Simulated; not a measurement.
# Liquid Al2O3 at 2400 K (135 atoms): cheaper and dearer calculations compared, part 3 of 3

Aim: see how far forces, energy, pressure and gap of liquid Al2O3 at 2400 K (135 atoms) move when the settings change, and what each change costs. A setting counts as converged where the r.m.s. difference of forces stays under 1 % of the r.m.s. force.

Kohn-Sham DFT, PBE, PAW (set soft_2), plane waves.

The cell: 54 Al and 81 O. The network of bonds at the start is that of the classical potential that made the cell. Only the Γ point is sampled in the main run, in a cell whose shortest periodic width is 12 Å.

So far. Step 7 (K-mesh 2×2×2): Forces differ from the reference by 11 meV/Å r.m.s., 0.44 % of their size, within a tolerance of 1 %; the energy by -0.95 meV/atom. It took 1.8 min and 10 cycles; the reference's time can't be set against it, since the two runs asked for unlike analyses. Step 8 (Functional HSE06): Forces differ from the reference by 174 meV/Å r.m.s., 7.0 % of their size; the pressure by -5.5 GPa and the gap by +1.3 eV.

## 10. What the reference run shows

The comparisons rest on this run, so its electronic structure is set out here.

Neighbours are counted within 2.48 Å (O-Al).

Length of the force by element and coordination:

| element | coordination | atoms | mean length of the force (eV/Å) | spread | least | most |
| --- | --- | --- | --- | --- | --- | --- |
| Al | all | 54 | 4.21 | 2.00 | 1.22 | 9.76 |
| Al | 3 | 3 | 2.19 | 0.737 | 1.22 | 3.01 |
| Al | 4 | 29 | 4.34 | 1.81 | 1.80 | 7.94 |
| Al | 5 | 19 | 4.23 | 2.17 | 1.25 | 9.76 |
| Al | 6 | 3 | 4.81 | 2.36 | 1.64 | 7.29 |
| O | all | 81 | 3.45 | 2.06 | 0.476 | 10.9 |
| O | 2 | 15 | 3.61 | 2.55 | 0.476 | 10.7 |
| O | 3 | 57 | 3.47 | 2.00 | 0.600 | 10.9 |
| O | 4 | 8 | 3.10 | 1.43 | 1.33 | 6.07 |
| O | 5 | 1 | 2.87 | 0 | 2.87 | 2.87 |

Löwdin charges by element and coordination (they lack the spilled electrons, 0.042 e an atom on average):

| element | coordination | atoms | mean charge (e) | spread | least | most |
| --- | --- | --- | --- | --- | --- | --- |
| Al | all | 54 | 1.34 | 0.0398 | 1.24 | 1.44 |
| Al | 3 | 3 | 1.35 | 0.0278 | 1.32 | 1.39 |
| Al | 4 | 29 | 1.35 | 0.0374 | 1.30 | 1.44 |
| Al | 5 | 19 | 1.33 | 0.0429 | 1.24 | 1.39 |
| Al | 6 | 3 | 1.35 | 0.0192 | 1.33 | 1.37 |
| O | all | 81 | -0.826 | 0.0328 | -0.895 | -0.752 |
| O | 2 | 15 | -0.850 | 0.031 | -0.895 | -0.787 |
| O | 3 | 57 | -0.823 | 0.0298 | -0.874 | -0.755 |
| O | 4 | 8 | -0.812 | 0.0317 | -0.845 | -0.752 |
| O | 5 | 1 | -0.766 | 0 | -0.766 | -0.766 |

Density of states as counts of states in windows of 1 eV (from the Fermi level), total and the larger projections:

| from (eV) | to (eV) | total | O p | Al p | Al s |
| --- | --- | --- | --- | --- | --- |
| -10 | -9 | 6.1 | 4.7 | 0.4 | 0.8 |
| -9 | -8 | 24.4 | 18.3 | 1.9 | 3.6 |
| -8 | -7 | 44.7 | 34.2 | 4.3 | 4.9 |
| -7 | -6 | 61.4 | 48.3 | 7.9 | 3.5 |
| -6 | -5 | 77.3 | 64.2 | 8.9 | 2.1 |
| -5 | -4 | 83.1 | 73.2 | 6.6 | 1.2 |
| -4 | -3 | 82.2 | 75.3 | 4.1 | 0.7 |
| -3 | -2 | 73.6 | 69.2 | 2.3 | 0.4 |
| -2 | -1 | 30.8 | 29.2 | 0.8 | 0.1 |
| -1 | 0 | 2.3 | 2.2 | 0.1 | 0.0 |
| 0 | 1 | 2.0 | 0.2 | 0.2 | 1.1 |
| 1 | 2 | 4.0 | 1.0 | 1.2 | 1.2 |
| 2 | 3 | 15.2 | 3.4 | 5.4 | 4.1 |
| 3 | 4 | 22.1 | 4.2 | 8.7 | 5.7 |
| 4 | 5 | 31.9 | 5.1 | 15.1 | 6.6 |

Between -23 and -10 eV lie 162 more states.

The levels nearest the highest filled one (over half full), pooled over k-points and spins:

| level less the highest filled one (eV) | occupation |
| --- | --- |
| -0.789 | 2.00 |
| -0.755 | 2.00 |
| -0.714 | 2.00 |
| -0.671 | 2.00 |
| -0.391 | 1.99 |
| 0 | 1.92 |
| 1.27 | 0.103 |
| 2.35 | 0.001 |
| 2.67 | 0 |
| 2.75 | 0 |
| 2.93 | 0 |
| 3.15 | 0 |

Electrostatic potential energy in the bc plane at fractional x = 0.282, with atoms of Al and O within 0.2 Å of it. With pseudopotentials it is smooth inside the atoms' cores, unlike the true potential.

Ten even steps from '0' (-29 eV) to '9' (11 eV), each cell a mean:
```
996106999999999634665567789999999
998669998889998100388888999999999
999999986678888401699999999999999
889999865567887777999999988888878
999999876678887678899999875455788
999999998889988778999999854764689
999999999999999999999999854664689
887884369866789999999999976556678
866640016555558999999999998883004
866762147467547999999999998882003
888899998545458999999999986566558
999999999877789999999999855655799
999999999999999999999999746754789
999999999999887787789999865546899
998899988898764554369999973258999
778899888888754457789889940018987
445789888721476678998778861149864
764689998500178889998778898899855
554788999843599999998788888999864
567876899988999999971038877788886
888988999988999999950017754578999
998889999999999999974368754468999
998788999999999999765567776788999
997448999999999998754457788899999
```
Columns run along b (11.6 Å; values clipped at the 3rd and 97th percentile), rows up along c (11.6 Å). Atoms in or near the plane, at fractional coordinates: Al at (0.82, 0.48), Al at (0.01, 0.25), Al at (0.84, 0.75), Al at (0.34, 0.60), O at (0.82, 0.34), O at (0.18, 0.63), O at (0.93, 0.61), O at (0.64, 0.15), O at (0.33, 0.26), O at (0.50, 0.92).

Valence density in the bc plane at fractional x = 0.282, with atoms of Al and O within 0.2 Å of it. It is the smooth field of the valence electrons, not physical close to the nuclei.

Ten steps, logarithmic in the rise over the least value, from '0' (0.0 e/Å³) to '9' (6.3 e/Å³), each cell a mean:
```
246886421100013677532345553100001
235665321111125899742223432101122
323332223332124788631111111112344
321111234543223455320000111223555
321001134543222222100001222223454
110001123333332211000001232112332
111123332233433211000001222112322
212357764333432221100001122235654
422479986322222222100001111257997
422468875311112221100012222258997
321234443212221111000122332246765
111111111123321101111112321123322
012221000122322122321112221111110
134432100112222245653111234432100
234542111112222357764211357764211
233332112344432245553212479985211
122221113578753222322112368874211
112222223699853111112222234542221
112344423578642000135543212212332
323456532234321001368975321123444
222355431111100001369985321123343
112233210000000001257764321112222
123443210000000011223443332110000
135775311000001233322245543100000
```
Columns run along b (11.6 Å), rows up along c (11.6 Å). Atoms in or near the plane, at fractional coordinates: Al at (0.82, 0.48), Al at (0.01, 0.25), Al at (0.84, 0.75), Al at (0.34, 0.60), O at (0.82, 0.34), O at (0.18, 0.63), O at (0.93, 0.61), O at (0.64, 0.15), O at (0.33, 0.26), O at (0.50, 0.92).

Mean Löwdin charges: Al +1.34, O -0.83 e (they miss 0.88 % of the electrons, so they add up to more than the cell's charge). The largest share in the top eV of filled states is O p (96 % of the projected weight), and in the lowest eV of empty states Al s (48 % of the projected weight).

## 11. Structure statistics

Bonds and neighbours are counted at the geometry of the runs.

Density 2.92 g/cm³, 11.59 Å³ an atom.

g(r), total and by pair (bins of 0.2 Å):

| r (Å) | total | O-O | O-Al | Al-Al |
| --- | --- | --- | --- | --- |
| 1.50 | 0.39 | 0.00 | 0.82 | 0.00 |
| 1.70 | 2.10 | 0.00 | 4.37 | 0.00 |
| 1.90 | 1.40 | 0.00 | 2.92 | 0.00 |
| 2.10 | 0.47 | 0.00 | 0.98 | 0.00 |
| 2.30 | 0.46 | 0.38 | 0.68 | 0.00 |
| 2.50 | 0.63 | 1.24 | 0.32 | 0.21 |
| 2.70 | 1.19 | 2.42 | 0.36 | 0.92 |
| 2.90 | 1.28 | 2.30 | 0.37 | 1.67 |
| 3.10 | 1.32 | 1.65 | 0.58 | 2.82 |
| 3.30 | 1.02 | 0.98 | 0.77 | 1.85 |
| 3.50 | 0.87 | 0.64 | 1.03 | 0.91 |
| 3.70 | 0.88 | 0.59 | 1.08 | 0.90 |
| 3.90 | 0.87 | 0.61 | 1.14 | 0.65 |
| 4.10 | 0.96 | 0.51 | 1.37 | 0.71 |
| 4.30 | 1.14 | 0.77 | 1.48 | 0.95 |
| 4.50 | 1.04 | 0.89 | 1.24 | 0.78 |
| 4.70 | 1.09 | 1.25 | 1.09 | 0.74 |
| 4.90 | 0.98 | 1.21 | 0.89 | 0.75 |
| 5.10 | 1.06 | 1.31 | 0.85 | 1.15 |
| 5.30 | 0.94 | 1.23 | 0.67 | 1.08 |
| 5.50 | 0.94 | 1.06 | 0.79 | 1.12 |
| 5.70 | 0.92 | 0.99 | 0.84 | 1.02 |

Bonds by pair of elements; cutoffs follow the first minimum of g(r), held within bounds set by covalent radii, and pairs that aren't listed don't count as bonded:

| pair A-B | cutoff (Å) | bonds | mean length (Å) | spread (Å) | shortest (Å) | B about A | A about B |
| --- | --- | --- | --- | --- | --- | --- | --- |
| O-Al | 2.48 | 238 | 1.89 | 0.23 | 1.52 | 2.94 | 4.41 |

How many atoms have how many bonded neighbours:

| element | mean | 2 | 3 | 4 | 5 | 6 |
| --- | --- | --- | --- | --- | --- | --- |
| Al | 4.41 | 0 | 3 | 29 | 19 | 3 |
| O | 2.94 | 15 | 57 | 8 | 1 | 0 |

Oxygen atoms by the number of network formers (Si, P, Ge, B, Al, As, Ga) bound to them:

| network formers bound to O | O atoms | per cent |
| --- | --- | --- |
| 0 | 0 | 0 |
| 1 | 0 | 0 |
| 2 | 15 | 18.5 |
| 3 | 57 | 70.4 |
| 4 | 8 | 9.9 |
| 5 | 1 | 1.2 |

Network units: each former by its oxygen neighbours and how many of them bridge to another former:

| former | O neighbours | bridging O | atoms |
| --- | --- | --- | --- |
| Al | 3 | 3 | 3 |
| Al | 4 | 4 | 29 |
| Al | 5 | 5 | 19 |
| Al | 6 | 6 | 3 |

Rings of the network by King's shortest-path rule, up to 12 atoms, one path for each pair of neighbours; H, halogens, alkali and alkaline-earth atoms are left out, and the last column divides by all other atoms, bonded or not:

| ring size (atoms) | rings | per network atom |
| --- | --- | --- |
| 4 | 43 | 0.319 |
| 6 | 75 | 0.556 |
| 8 | 92 | 0.681 |
| 10 | 46 | 0.341 |
| 12 | 5 | 0.037 |

For some of the pairs, g(r) has its first main peak near 2.8 Å (O-O), 1.7 Å (O-Al) and 3.1 Å (Al-Al). Counting bonds as in the table, 54 % of Al atoms have 4 and 70 % of O atoms have 3 bonded neighbours. 18 % of the oxygens bridge two formers (Al) and 0 % are non-bridging; 70 % join three; 10 % join four; 1 % join five. The commonest Al unit has 4 oxygens, 4 of them shared with other formers (29 of 54 atoms). Rings of 8 atoms are the most common (35 % of those counted); sizes run from 4 to 12, where the search stops.

The surroundings of O77, which has 2 bonded neighbours where the commonest count for O is 3, nearest first, numbered as they follow in the input and with coordinates relative to it.

| atom | x | y | z | distance (Å) | bonds | Löwdin charge (e) | Fx | Fy | Fz (eV/Å) |
| --- | --- | --- | --- | --- | --- | --- | --- | --- | --- |
| O77 | 0.00 | 0.00 | 0.00 | 0.00 | 2 | -0.83 | 0.00 | 2.06 | -0.27 |
| Al33 | -0.94 | -1.33 | -0.14 | 1.64 | 3 | 1.32 | 1.47 | -2.09 | -1.58 |
| Al51 | 0.03 | 1.82 | -0.37 | 1.85 | 5 | 1.30 | -2.72 | -1.28 | -0.98 |
| O86 | 0.92 | 2.21 | 0.99 | 2.59 | 3 | -0.82 | -0.96 | 2.80 | 1.90 |
| O79 | -0.95 | 1.15 | 2.22 | 2.67 | 3 | -0.87 | 4.62 | 1.75 | -0.65 |
| Al15 | 0.72 | 1.03 | 2.44 | 2.74 | 4 | 1.33 | 0.34 | -1.31 | -1.36 |
| O56 | -1.53 | 1.39 | -1.82 | 2.75 | 3 | -0.80 | -0.90 | 2.19 | 0.32 |
| O87 | 2.68 | -0.68 | -0.29 | 2.78 | 3 | -0.78 | 0.07 | 1.26 | -1.79 |
| O57 | -2.05 | -1.49 | 1.31 | 2.85 | 3 | -0.82 | -1.86 | 1.89 | -4.27 |
| O101 | 0.02 | -2.95 | -0.24 | 2.96 | 3 | -0.79 | -1.26 | 0.06 | -0.62 |
| O125 | 1.04 | 2.21 | -1.75 | 3.00 | 3 | -0.85 | 1.31 | -1.58 | 1.47 |
| O126 | -0.87 | -1.07 | -2.69 | 3.02 | 3 | -0.77 | 0.75 | 1.29 | -1.88 |

The column of bonds counts only the pairs O-Al within 2.48 Å; other neighbours, such as metal atoms beside each other in a compound, aren't counted, and periodic images can show an atom twice.

## 12. What came out

```yaml
free_energy_per_atom: -556.3458 eV/atom
pressure: 7.382 GPa
r_m_s_force_component: 2.475 eV/Å
spacing_of_highest_filled_and_lowest_empty_level: 1.273 eV
wall_time_of_the_7_dft_runs: 7.6 min
```

In words: Tightening the reference moves its forces by 0.035 % with a cutoff of 500 eV and 0.44 % with the k-mesh 2×2×2, within the tolerance. Among the changes of functional, dispersion, potentials or spin set against this reference, functional PBE0 moves the forces most, by 176 meV/Å r.m.s. (7.1 %). The gap changes by +2.04 eV with PBE0.

The highest filled and lowest empty levels lie 1.27 eV apart (at Γ alone), but 2 levels are partly filled, by over 2 %, under the smearing. Counting bonds as in the table, 54 % of Al atoms have 4 and 70 % of O atoms have 3 bonded neighbours. 18 % of the oxygens bridge two formers (Al) and 0 % are non-bridging; 70 % join three; 10 % join four; 1 % join five.

**Limits.** The force components of 2.5 eV/Å r.m.s. reflect the temperature of the frame as well as the gap between the generating potential and DFT. The stress is far from hydrostatic: its diagonal is 9.7, 5.8, 6.6 GPa, compression counted positive. The pressure of 7.4 GPa is that of one thermal frame, in which the classical model's bond lengths enter as well as the volume, without the kinetic term.

Measured cost of this study's runs, whether or not they are used above (SCF and DOS, Al2O3, 135 atoms), all on 8 threads of Intel Xeon Platinum 8488C (Sapphire Rapids), shared host:

| level | k-mesh | cutoff | wall time |
| --- | --- | --- | --- |
| PBE | 1×1×1 | 420 eV | 11 s |
| PBE | 1×1×1 | 600 eV | 16 s |
| PBE | 1×1×1 | 500 eV | 12 s |
| PBE+D3(BJ) | 1×1×1 | 420 eV | 9.9 s |
| PBE0 | 1×1×1 | 420 eV | 2.5 min |
| PBE | 2×2×2 | 420 eV | 1.8 min |
| HSE06 | 1×1×1 | 420 eV | 2.4 min |

[Logs are printed without paths, hosts, clocks, repeated set-up lines and the standing remarks that a program may print on its own settings, such as how far it seeks lower states.]

[Hosts, paths, dates, database ids (printed as entryN), source tags and the programs' standing remarks are cut or masked in the printed files.]
